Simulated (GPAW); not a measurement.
# GeH (chair-type functionalised monolayer): G0W0 on several meshes in GPAW

How does the mesh move the gap of GeH (chair-type functionalised monolayer)?

Program: GPAW 26.7.0. Level of theory: PBE and many-body steps on it, plane waves. Results are calculated unless marked as measured.

Most raw output is cut from this account.

### 1. Starting point

The cell holds 4 atoms: 2 Ge and 2 H. Cell: a = 4.076 Å, b = 4.076 Å, c = 14.800 Å, α = 90.0°, β = 90.0°, γ = 120.0°. Vacuum lies along c.

As a file:

```xyz
4
Lattice="4.0763 0.0000 0.0000 -2.0382 3.5302 0.0000 0.0000 0.0000 14.8000" Properties=species:S:1:pos:R:3
Ge    0.0000    2.3535    7.7667
Ge    2.0382    1.1767    7.0333
H     0.0000    2.3535    9.3302
H     2.0382    1.1767    5.4698
```

The structure was relaxed with PBE. The runs that relaxed it are not among those shown.

### 2. Empty states on the mesh, 9×9×1 mesh, 356 bands

This step: GPAW 26.7.0; DFT, PBE, plane waves, PAW.

The sums over transitions need many empty states on a uniform mesh; this step solves for them.

The input, run.py:

```python
import json
import numpy as np
from gpaw.mpi import world
from gpaw import GPAW

calc = GPAW('gs.gpw').fixed_density(kpts={'size': (9, 9, 1), 'gamma': True},
    nbands=415,
    convergence={'bands': 356},
    txt='nscf.txt')
calc.write('full.gpw', mode='all')
res = {}
kpts = calc.get_ibz_k_points()
res['kpts'] = kpts
res['eigenvalues'] = [calc.get_eigenvalues(kpt=k) for k in range(len(kpts))]
res['n_electrons'] = calc.get_number_of_electrons()

if world.rank == 0:
    with open('result.json', 'w') as f:
        json.dump(res, f, default=lambda x: x.tolist())
```

Started as:

```
$ mpirun -n 4 gpaw python run.py
```

It took 8.6 min on 4 MPI ranks of Arm Neoverse V1, shared host; peak memory 2 GiB; 34 min of CPU time.

Numbers from this step:

```
gap                                                           : 1.017 eV
k of the valence top                                          : 0, 0, 0
k of the conduction bottom                                    : 0, 0, 0
least direct gap                                              : 1.017 eV
k points computed                                             : 12
lowest point of the top converged band, above the valence top : 80.2560 eV
```

On this mesh the gap is 1.017 eV.

### 3. 9×9×1

G0W0 replaces the xc potential by the self-energy, built once from these orbitals. Only a window of levels is corrected, while the sums run over the empty bands that the input names.

This step: G0W0 on PBE, plane waves, PAW.

The input, run.py:

```python
import json
import numpy as np
from gpaw.mpi import world
from gpaw.response.g0w0 import G0W0

gw = G0W0('full.gpw',
    filename='gw',
    kpts=[0],
    bands=(3, 7),
    ecut=48,
    nbands=160,
    truncation='2D',
    integrate_gamma='sphere',
    q0_correction=True,
    frequencies={'type': 'nonlinear', 'domega0': 0.15, 'omega2': 15.0},
    eta=0.1,
    nblocksmax=True)
gw.calculate()
res = {mode: {k: v for k, v in r.items() if k != 'sigma_eskwn'}
       for mode, r in gw.all_results.items()}

if world.rank == 0:
    with open('result.json', 'w') as f:
        json.dump(res, f, default=lambda x: x.tolist())
```

Started as:

```
$ mpirun -n 4 gpaw python run.py
```

It took 3.4 min on 4 MPI ranks; peak memory 2.2 GiB.

Numbers from this step:

| Quantity | Value |
| --- | --- |
| G0W0 gap on the points computed | 2.285 eV |
| least direct G0W0 gap on the computed points | 2.285 eV |
| Z at the valence top | 0.7331 |
| Z at the conduction bottom | 0.7350 |
| starting gap on the mesh | 1.017 eV |
| k of the valence top | 0, 0, 0 |
| k of the conduction bottom | 0, 0, 0 |

The gap on the mesh goes from 1.02 eV to 2.29 eV, a correction of +1.27 eV.

### 4. Empty states on the mesh, 6×6×1 mesh, 170 bands

This step: DFT, PBE, plane waves, PAW.

The input, run.py:

```python
import json
import numpy as np
from gpaw.mpi import world
from gpaw import GPAW

calc = GPAW('gs.gpw').fixed_density(kpts={'size': (6, 6, 1), 'gamma': True},
    nbands=198,
    convergence={'bands': 170},
    txt='nscf.txt')
calc.write('full.gpw', mode='all')
res = {}
kpts = calc.get_ibz_k_points()
res['kpts'] = kpts
res['eigenvalues'] = [calc.get_eigenvalues(kpt=k) for k in range(len(kpts))]
res['n_electrons'] = calc.get_number_of_electrons()

if world.rank == 0:
    with open('result.json', 'w') as f:
        json.dump(res, f, default=lambda x: x.tolist())
```

Started as:

```
$ mpirun -n 4 gpaw python run.py
```

The job ended after 95 s (4 MPI ranks; peak memory 1.3 GiB; 6.4 min of CPU time).

This step gave:

```yaml
gap: 1.017 eV
k_of_the_valence_top: 0, 0, 0
k_of_the_conduction_bottom: 0, 0, 0
least_direct_gap: 1.017 eV
k_points_computed: 7
lowest_point_of_the_top_converged_band_above_the_valence_top: 48.52 eV
```

On this mesh the gap is 1.017 eV.

### 5. 6×6×1

This step: G0W0 on PBE, plane waves, PAW.

The input, run.py:

```python
import json
import numpy as np
from gpaw.mpi import world
from gpaw.response.g0w0 import G0W0

gw = G0W0('full.gpw',
    filename='gw',
    kpts=[0],
    bands=(3, 7),
    ecut=48,
    nbands=160,
    truncation='2D',
    integrate_gamma='sphere',
    q0_correction=True,
    frequencies={'type': 'nonlinear', 'domega0': 0.15, 'omega2': 15.0},
    eta=0.1,
    nblocksmax=True)
gw.calculate()
res = {mode: {k: v for k, v in r.items() if k != 'sigma_eskwn'}
       for mode, r in gw.all_results.items()}

if world.rank == 0:
    with open('result.json', 'w') as f:
        json.dump(res, f, default=lambda x: x.tolist())
```

Started as:

```
$ mpirun -n 4 gpaw python run.py
```

Wall time 57 s (4 MPI ranks); peak memory 1.6 GiB; 3.8 min of CPU time.

Numbers from this step:

| Property | Result |
| --- | --- |
| G0W0 gap on the points computed | 2.224 eV |
| least direct G0W0 gap on the computed points | 2.224 eV |
| Z at the valence top | 0.7103 |
| Z at the conduction bottom | 0.6986 |
| starting gap on the mesh | 1.017 eV |
| k of the valence top | 0, 0, 0 |
| k of the conduction bottom | 0, 0, 0 |

Against G0W0 in GPAW (9×9×1 mesh, 160 bands, screening to 48 eV, full frequency, Hilbert transform), the gap moves by −0.061 eV.

### 6. Side by side

Times are wall times on 4 MPI ranks of Arm Neoverse V1, shared host, good to a factor of about two.

```
  run   mesh  bands  screening cutoff (eV)  DFT gap (eV)  gap on the mesh (eV)  direct (eV)     time
9×9×1  9×9×1    160                     48         1.017                 2.285        2.285  3.4 min
6×6×1  6×6×1    160                     48         1.017                 2.224        2.224     57 s
```

### 7. Summary of results

| Item | Value |
| --- | --- |
| 9×9×1 | 2.285 eV |
| 6×6×1 | 2.224 eV |
| known limits | not at the basis limit; no spin-orbit coupling |

6×6×1: −0.061 eV against 9×9×1. Bands and cutoff are finite, so the gap is not at the basis limit. The miss can reach some tenths of an eV and take either sign; the mesh is an error of its own. These stock PAW sets were not made for GW; the filled d or f shell of Ge lies in the frozen core, which bears on start and correction. In the G0W0 runs levels were corrected at 1 k point alone, so a gap called «on the mesh» is the least over those, and an edge elsewhere would be missed. The many-body steps are scalar-relativistic: spin-orbit coupling is not in them.

[Paths, hosts, dates, memory and timing lines, banners, echoed tables and standing remarks are left out of the program output.]

[Logs are printed without paths, hosts, clocks, repeated set-up lines and the standing remarks that a program may print on its own settings, such as how far it seeks lower states.]

[Runs of the session that timed out or met a known fault of the program may be left out.]

[Hosts, paths, dates, database ids (printed as entryN), source tags and the programs' standing remarks are cut or masked in the printed files.]
